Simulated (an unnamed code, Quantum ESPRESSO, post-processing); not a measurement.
# Gate doping of Y2COS MXene, 1 layer, part 5 of 8

How rigid are the bands of Y2COS MXene, 1 layer under field-effect doping?

Quantum ESPRESSO 7.5; plane-wave DFT, PBE, GBRV ultrasoft pseudopotentials; geometry by the unnamed code with PAW datasets.

So far. Step 7 (SCF with pw.x: charge -0.0419 e against a gate): The run needed 19 iterations to bring the estimated error under 1e-07 Ry. Step 8 (Valence density): The density integrates to 38.042 electrons, as the 38.04 of the input ask.

## (11) Self-consistent run: charge 0.0419 e against a gate

The input, g2.in:

```
&control
  prefix = 'g2'
  outdir = './out'
  pseudo_dir = './pseudo'
  calculation = 'scf'
  tprnfor = .true.
  tefield = .true.
  dipfield = .true.
  gate = .true.
/
&system
  ibrav = 0
  nat = 5
  ntyp = 4
  ecutwfc = 40
  ecutrho = 200
  occupations = 'smearing'
  smearing = 'fd'
  degauss = 0.004
  edir = 3
  emaxpos = 0.195906
  eopreg = 0.01
  eamp = 0.0
  zgate = 0.207906
  block = .true.
  block_1 = 0.136214
  block_2 = 0.279598
  block_height = 2.0
  tot_charge = 0.0419
  nbnd = 25
/
&electrons
  conv_thr = 1e-07
  mixing_beta = 0.4
  electron_maxstep = 120
  mixing_mode = 'local-TF'
  startingpot = 'file'
/
ATOMIC_SPECIES
  S   32.0600  s_pbe_v1.4.uspp.F.UPF
  Y   88.9058  y_pbe_v1.4.uspp.F.UPF
  C   12.0110  c_pbe_v1.2.uspp.F.UPF
  O   15.9990  o_pbe_v1.2.uspp.F.UPF
CELL_PARAMETERS angstrom
  3.63468620882840 -0.00000000000000 0.00000000000000
  -1.81734310441420 3.14773059163034 -0.00000000000000
  0.00000000000000 0.00000000000000 27.89722030950000
ATOMIC_POSITIONS crystal
  S   0.333333333333 0.666666666667 0.400214353476
  Y   0.666666666667 0.333333333333 0.458298225420
  C   -0.000000000000 -0.000000000000 0.507612557578
  Y   0.333333333333 0.666666666667 0.571848538814
  O   0.666666666667 0.333333333333 0.596147323912
K_POINTS automatic
  12 12 1 0 0 0
```

Command:

```
$ cp -r out/g1.save out/g2.save
$ OMP_NUM_THREADS=1 mpirun -n 4 pw.x -nk 4 -in g2.in > g2.out
```

The log of the run:

```text
[banner, memory and clock lines left out]
Program PWSCF v.7.5 starts
[...]
Message from routine setup:
[...]
number of electrons       =        37.96
     number of Kohn-Sham states=           25
     kinetic-energy cutoff     =      40.0000  Ry
     charge density cutoff     =     200.0000  Ry
[...]
number of k points=    19  Fermi-Dirac smearing, width (Ry)=  0.0040
[...]
Dense  grid:   103005 G-vectors     FFT dimensions: (  32,  32, 240)
[...]
The initial density is read from file :
[...]
negative rho (up, down):  6.115E-04 0.000E+00
[...]
Starting wfcs are   38 randomized atomic wfcs
[...]
negative rho (up, down):  5.910E-04 0.000E+00
[...]
estimated scf accuracy    <       4.22645304 Ry
[...]
negative rho (up, down):  1.771E-03 0.000E+00
[...]
estimated scf accuracy    <       1.09177384 Ry
[...]
negative rho (up, down):  3.421E-03 0.000E+00
[...]
estimated scf accuracy    <       0.13229485 Ry
[...]
negative rho (up, down):  6.468E-03 0.000E+00
[...]
estimated scf accuracy    <       0.59934453 Ry
[...]
negative rho (up, down):  8.914E-03 0.000E+00
[...]
estimated scf accuracy    <       0.08245786 Ry
[...]
negative rho (up, down):  7.870E-03 0.000E+00
[...]
estimated scf accuracy    <       0.03047757 Ry
[...]
negative rho (up, down):  5.470E-03 0.000E+00
[...]
estimated scf accuracy    <       0.00177554 Ry
[...]
negative rho (up, down):  5.039E-03 0.000E+00
[...]
estimated scf accuracy    <       0.00999705 Ry
[...]
negative rho (up, down):  2.466E-03 0.000E+00
[...]
estimated scf accuracy    <       0.00267732 Ry
[...]
negative rho (up, down):  1.658E-03 0.000E+00
[...]
estimated scf accuracy    <       0.00179305 Ry
[...]
negative rho (up, down):  9.523E-05 0.000E+00
[...]
estimated scf accuracy    <       0.00062213 Ry
[...]
negative rho (up, down):  4.637E-04 0.000E+00
[...]
estimated scf accuracy    <       0.00089873 Ry
[...]
negative rho (up, down):  3.232E-05 0.000E+00
[...]
estimated scf accuracy    <       0.00034006 Ry
[...]
negative rho (up, down):  5.612E-04 0.000E+00
[...]
estimated scf accuracy    <       0.00087552 Ry
[...]
negative rho (up, down):  9.950E-04 0.000E+00
[...]
estimated scf accuracy    <       0.00008649 Ry
[...]
negative rho (up, down):  1.036E-03 0.000E+00
[...]
estimated scf accuracy    <       0.00004670 Ry
[...]
negative rho (up, down):  8.199E-04 0.000E+00
[...]
estimated scf accuracy    <       0.00000787 Ry
[...]
negative rho (up, down):  7.508E-04 0.000E+00
[...]
estimated scf accuracy    <       0.00000307 Ry
[...]
negative rho (up, down):  6.126E-04 0.000E+00
[...]
estimated scf accuracy    <       0.00000124 Ry
[...]
negative rho (up, down):  6.131E-04 0.000E+00
[...]
Total length         52.1909 bohr
[...]
estimated scf accuracy    <       0.00000023 Ry
[...]
negative rho (up, down):  6.210E-04 0.000E+00
[...]
Computed dipole along edir(3) :
[...]
Dipole                0.5508 Ry au,          1.3999 Debye
        Dipole field          0.0032 Ry au,
        Potential amp.       -0.3354 Ry
        Total length         52.1909 bohr
[...]
the Fermi energy is    -1.8486 ev
!    total energy              =    -249.49584578 Ry
     estimated scf accuracy    <       0.00000009 Ry
     smearing contrib. (-TS)   =      -0.00331689 Ry
     internal energy E=F+TS    =    -249.49252889 Ry
[...]
one-electron contribution =   -2233.44183192 Ry
     hartree contribution      =    1118.26366340 Ry
     xc contribution           =     -74.05094318 Ry
     ewald contribution        =     934.42565337 Ry
     electric field correction =       0.00176973 Ry
     gate field correction     =       5.30915972 Ry
     convergence has been achieved in  21 iterations
     negative rho (up, down):  6.210E-04 0.000E+00
[...]
Total force =     0.001489     Total SCF correction =     0.000932
[...]
```

Read from the output:

* Fermi energy: -1.849 eV

## (12) Valence density

The input, g2.rho.in:

```
&inputpp
  prefix = 'g2'
  outdir = './out'
  filplot = 'g2.rho.dat'
  plot_num = 0
/
```

Command:

```
$ OMP_NUM_THREADS=1 mpirun -n 4 pp.x -in g2.rho.in > g2.rho.out
```

This step gave:

| Quantity | Value |
| --- | --- |
| electrons by integration | 37.96 e |

## (13) Electrostatic potential

The vacuum level is read from the electrostatic potential (plot_num = 11), averaged over planes.

The input, g2.pot.in:

```
&inputpp
  prefix = 'g2'
  outdir = './out'
  filplot = 'g2.pot.dat'
  plot_num = 11
/
```

Command:

```
$ OMP_NUM_THREADS=1 mpirun -n 4 pp.x -in g2.pot.in > g2.pot.out
```

## (14) Bands along a path: charge 0.0419 e against a gate

The input, g2.bands.in:

```
&control
  prefix = 'g2.bands'
  outdir = './out'
  pseudo_dir = './pseudo'
  calculation = 'bands'
  tefield = .true.
  dipfield = .true.
  gate = .true.
/
&system
  ibrav = 0
  nat = 5
  ntyp = 4
  ecutwfc = 40
  ecutrho = 200
  occupations = 'smearing'
  smearing = 'fd'
  degauss = 0.004
  edir = 3
  emaxpos = 0.195906
  eopreg = 0.01
  eamp = 0.0
  zgate = 0.207906
  block = .true.
  block_1 = 0.136214
  block_2 = 0.279598
  block_height = 2.0
  tot_charge = 0.0419
  nbnd = 25
/
&electrons
  conv_thr = 1e-07
  mixing_beta = 0.4
  electron_maxstep = 120
  mixing_mode = 'local-TF'
/
ATOMIC_SPECIES
  S   32.0600  s_pbe_v1.4.uspp.F.UPF
  Y   88.9058  y_pbe_v1.4.uspp.F.UPF
  C   12.0110  c_pbe_v1.2.uspp.F.UPF
  O   15.9990  o_pbe_v1.2.uspp.F.UPF
CELL_PARAMETERS angstrom
  3.63468620882840 -0.00000000000000 0.00000000000000
  -1.81734310441420 3.14773059163034 -0.00000000000000
  0.00000000000000 0.00000000000000 27.89722030950000
ATOMIC_POSITIONS crystal
  S   0.333333333333 0.666666666667 0.400214353476
  Y   0.666666666667 0.333333333333 0.458298225420
  C   -0.000000000000 -0.000000000000 0.507612557578
  Y   0.333333333333 0.666666666667 0.571848538814
  O   0.666666666667 0.333333333333 0.596147323912
K_POINTS crystal_b
4
  0.0000000000 0.0000000000 0.0000000000 14
  0.5000000000 0.0000000000 0.0000000000 14
  0.3333333333 0.3333333333 0.0000000000 14
  0.0000000000 0.0000000000 0.0000000000 1
```

Command:

```
$ cp -r out/g2.save out/g2.bands.save
$ cp out/g2.xml out/g2.bands.xml
$ OMP_NUM_THREADS=1 mpirun -n 4 pw.x -nk 4 -in g2.bands.in > g2.bands.out
```

The log of the run:

```text
[banner, memory and clock lines left out]
Program PWSCF v.7.5 starts
[citation notice left out]

[...]
Message from routine setup:
[...]
bravais-lattice index     =            0
     lattice parameter (alat)  =       6.8686  a.u.
     unit-cell volume          =    2153.8825 (a.u.)^3
     number of atoms/cell      =            5
     number of atomic types    =            4
     number of electrons       =        37.96
     number of Kohn-Sham states=           25
     kinetic-energy cutoff     =      40.0000  Ry
     charge density cutoff     =     200.0000  Ry
     Exchange-correlation= SLA  PW   PBE  PBE
                           (   1   4   3   4   0   0   0)

[...]
PseudoPot. # 1 for S  read from file:
     ./pseudo/s_pbe_v1.4.uspp.F.UPF
     Pseudo is Ultrasoft + core correction, Zval =  6.0
     Generated by new atomic code, or converted to UPF format
     Using radial grid of  907 points,  6 beta functions with:
                l(1) =   0
                l(2) =   0
                l(3) =   1
                l(4) =   1
                l(5) =   2
                l(6) =   2
     Q(r) pseudized with  8 coefficients,  rinner =    1.300   1.300   1.300
                                                       1.300   1.300

     PseudoPot. # 2 for Y  read from file:
     ./pseudo/y_pbe_v1.4.uspp.F.UPF
     Pseudo is Ultrasoft + core correction, Zval = 11.0
     Generated by new atomic code, or converted to UPF format
     Using radial grid of  885 points,  6 beta functions with:
                l(1) =   0
                l(2) =   0
                l(3) =   1
                l(4) =   1
                l(5) =   2
                l(6) =   2
     Q(r) pseudized with  8 coefficients,  rinner =    1.200   1.200   1.200
                                                       1.200   1.200

     PseudoPot. # 3 for C  read from file:
     ./pseudo/c_pbe_v1.2.uspp.F.UPF
     Pseudo is Ultrasoft + core correction, Zval =  4.0
     Generated by new atomic code, or converted to UPF format
     Using radial grid of  721 points,  4 beta functions with:
                l(1) =   0
                l(2) =   0
                l(3) =   1
                l(4) =   1
     Q(r) pseudized with  8 coefficients,  rinner =    1.100   1.100   1.100

     PseudoPot. # 4 for O  read from file:
     ./pseudo/o_pbe_v1.2.uspp.F.UPF
     Pseudo is Ultrasoft + core correction, Zval =  6.0
     Generated by new atomic code, or converted to UPF format
     Using radial grid of  737 points,  5 beta functions with:
                l(1) =   0
                l(2) =   0
                l(3) =   1
                l(4) =   1
                l(5) =   2
     Q(r) pseudized with  8 coefficients,  rinner =    0.900   0.900   0.900
                                                       0.900   0.900

     atomic species   valence    mass     pseudopotential
     S                 6.00    32.06000     S ( 1.00)
     Y                11.00    88.90580     Y ( 1.00)
     C                 4.00    12.01100     C ( 1.00)
     O                 6.00    15.99900     O ( 1.00)

      6 Sym. Ops. (no inversion) found

                                    s                        frac. trans.

      isym =  1     identity

 cryst.   s( 1) = (     1          0          0      )
                  (     0          1          0      )
                  (     0          0          1      )

 cart.    s( 1) = (  1.0000000 -0.0000000  0.0000000 )
                  (  0.0000000  1.0000000  0.0000000 )
                  (  0.0000000  0.0000000  1.0000000 )

      isym =  2     120 deg rotation - cryst. axis [0,0,1]

 cryst.   s( 2) = (     0          1          0      )
                  (    -1         -1          0      )
                  (     0          0          1      )

 cart.    s( 2) = ( -0.5000000 -0.8660254  0.0000000 )
                  (  0.8660254 -0.5000000  0.0000000 )
                  (  0.0000000  0.0000000  1.0000000 )

      isym =  3     120 deg rotation - cryst. axis [0,0,-1]

 cryst.   s( 3) = (    -1         -1          0      )
                  (     1          0          0      )
                  (     0          0          1      )

 cart.    s( 3) = ( -0.5000000  0.8660254  0.0000000 )
                  ( -0.8660254 -0.5000000  0.0000000 )
                  (  0.0000000  0.0000000  1.0000000 )

      isym =  4     inv. 180 deg rotation - cart. axis [1,0,0]

 cryst.   s( 4) = (    -1          0          0      )
                  (     1          1          0      )
                  (     0          0          1      )

 cart.    s( 4) = ( -1.0000000 -0.0000000  0.0000000 )
                  (  0.0000000  1.0000000  0.0000000 )
                  (  0.0000000  0.0000000  1.0000000 )

      isym =  5     inv. 180 deg rotation - cryst. axis [0,1,0]

 cryst.   s( 5) = (     1          1          0      )
                  (     0         -1          0      )
                  (     0          0          1      )

 cart.    s( 5) = (  0.5000000  0.8660254  0.0000000 )
                  (  0.8660254 -0.5000000  0.0000000 )
                  (  0.0000000  0.0000000  1.0000000 )

      isym =  6     inv. 180 deg rotation - cryst. axis [1,1,0]

 cryst.   s( 6) = (     0         -1          0      )
                  (    -1          0          0      )
                  (     0          0          1      )

 cart.    s( 6) = (  0.5000000 -0.8660254  0.0000000 )
                  ( -0.8660254 -0.5000000  0.0000000 )
                  (  0.0000000  0.0000000  1.0000000 )

[...]
number of k points=    43  Fermi-Dirac smearing, width (Ry)=  0.0040
[...]
Dense  grid:   103005 G-vectors     FFT dimensions: (  32,  32, 240)

     Smooth grid:    73527 G-vectors     FFT dimensions: (  27,  27, 216)

     Adding charged plate to compensate the charge of the system - add_gatefield
     see PRB 89, 245406 (2014), works only for 2D systems perpendicular to z
                                i.e. 3rd lattice vector is (0,0,c)

        prefactor of the potential in [Ha a.u.]:     0.006444
               position of the gate within cell:     0.20791
         ion-gate + gate-gate contribution to the total energy:     5.309160
                         gate-gate contribution:     0.002372

        Adding potential to prevent charge spilling into region of the gate
        Potential is linearly increased and decreased within the first/last eopreg of block_size
        block_size =  0.14338 in units of unit cell length
        block_height =  2.00000 in Ry

     The potential is recalculated from file :
     ./out/g2.bands.save/charge-density

     negative rho (up, down):  6.210E-04 0.000E+00

     Adding external electric field

     Computed dipole along edir(3) :
        Elec. dipole         -2.2404 Ry au,         -5.6944 Debye
        Ion. dipole          -2.2371 Ry au,         -5.6862 Debye
        Dipole                0.5508 Ry au,          1.3999 Debye
        Dipole field          0.0032 Ry au,

        Potential amp.       -0.3354 Ry
        Total length         52.1909 bohr

     Starting wfcs are   38 randomized atomic wfcs

     Band Structure Calculation
     Davidson diagonalization with overlap

     Computing kpt #:     1  of    11 on this pool

     Computing kpt #:     2  of    11 on this pool

     Computing kpt #:     3  of    11 on this pool
     c_bands:  1 eigenvalues not converged

     Computing kpt #:     4  of    11 on this pool
     c_bands:  1 eigenvalues not converged

     Computing kpt #:     5  of    11 on this pool

     Computing kpt #:     6  of    11 on this pool

     Computing kpt #:     7  of    11 on this pool

     Computing kpt #:     8  of    11 on this pool

     Computing kpt #:     9  of    11 on this pool

     Computing kpt #:    10  of    11 on this pool

     Computing kpt #:    11  of    11 on this pool

     ethr =  2.63E-10,  avg # of iterations = 70.4

     End of band structure calculation

          k = 0.0000 0.0000 0.0000 (  9083 PWs)   bands (ev):

   -42.8876 -42.3951 -23.1579 -22.7166 -22.7166 -22.6022 -22.2755 -22.2755
   -18.4406 -13.1361 -10.3215  -5.0566  -5.0566  -4.8096  -3.9459  -2.6425
    -2.6425  -1.8493  -0.9361  -0.9361   1.9846   2.1759   2.3079   2.3079
     2.9830

          k = 0.0357 0.0206 0.0000 (  9096 PWs)   bands (ev):

   -42.8869 -42.3946 -23.1573 -22.7311 -22.7183 -22.5990 -22.2825 -22.2769
   -18.4284 -13.1273 -10.3197  -5.0759  -5.0457  -4.7809  -3.9377  -2.6977
    -2.6390  -1.8003  -1.0084  -0.9600   1.9950   2.1765   2.3079   2.3410
     3.0021

[...]
```

This step gave:

| Quantity | Value |
| --- | --- |
| valence top, on the run's zero | -0.9361 eV |
| conduction bottom, on the run's zero | -2.164 eV |

Band numbers count within the set of bands kept for display. The electronic bands at the labelled points (eV, zero at the Fermi level; # counts the bands kept):

```
  point     #6     #7     #8     #9    #10   #11   #12   #13
      Γ  -0.79  -0.79   0.00   0.91   0.91  3.83  4.02  4.16
halfway  -1.57  -0.77  -0.76   0.24   0.32  3.19  4.50  4.68
      M  -1.52  -1.03  -0.95  -0.22   0.20  2.69  4.81  4.89
halfway  -1.55  -1.26  -0.85  -0.54  -0.17  3.39  4.59  4.89
      K  -1.70  -1.43  -1.05  -0.69  -0.32  3.85  4.81  4.98
halfway  -1.73  -0.97  -0.67  -0.14   0.22  3.77  3.97  4.68
      Γ  -0.79  -0.79   0.00   0.91   0.91  3.83  4.02  4.16
```

By band count these two levels touch or overlap: there is no gap, and they are no band edges.

## (15) Induced charge

Table of planar mean by z:

z (Å), planar mean (e/Å³) and a bar from the least value:
```
        6    0.00000 ############################
        7    0.00000 ############################
        8   -0.00004 ###########################
        9   -0.00035 #######################
       10   -0.00212 
       11   -0.00087 #################
       12   -0.00013 ##########################
       13    0.00015 ##############################
       14    0.00006 #############################
       15   -0.00010 ###########################
       16    0.00001 ############################
       17    0.00000 ############################
       18    0.00000 ############################
       19    0.00000 ############################
       20    0.00000 ############################
```

Table of running integral, electrons below z by z:

z (Å), running integral, electrons below z (e/Å²) and a bar from the least value:
```
        6    0.00000 ##############################
        7    0.00000 ##############################
        8   -0.00002 ##############################
        9   -0.00018 #############################
       10   -0.00135 ###################
       11   -0.00332 ####
       12   -0.00378 
       13   -0.00358 ##
       14   -0.00362 #
       15   -0.00362 #
       16   -0.00366 #
       17   -0.00366 #
       18   -0.00366 #
       19   -0.00366 #
       20   -0.00366 #
       21   -0.00366 #
       22   -0.00366 #
       23   -0.00366 #
       24   -0.00366 #
       25   -0.00366 #
       26   -0.00366 #
       27   -0.00366 #
```

(Part 5 of 8 ends here.)

[Logs are printed without paths, hosts, clocks, repeated set-up lines and the standing remarks that a program may print on its own settings, such as how far it seeks lower states.]

[Hosts, paths, dates, database ids (printed as entryN), source tags and the programs' standing remarks are cut or masked in the printed files.]

[Maps of the electrostatic potential energy from the unnamed code leave out the sawtooth potential of an applied field or a dipole correction, so their vacuum need not be flat; planar profiles and work functions include it.]
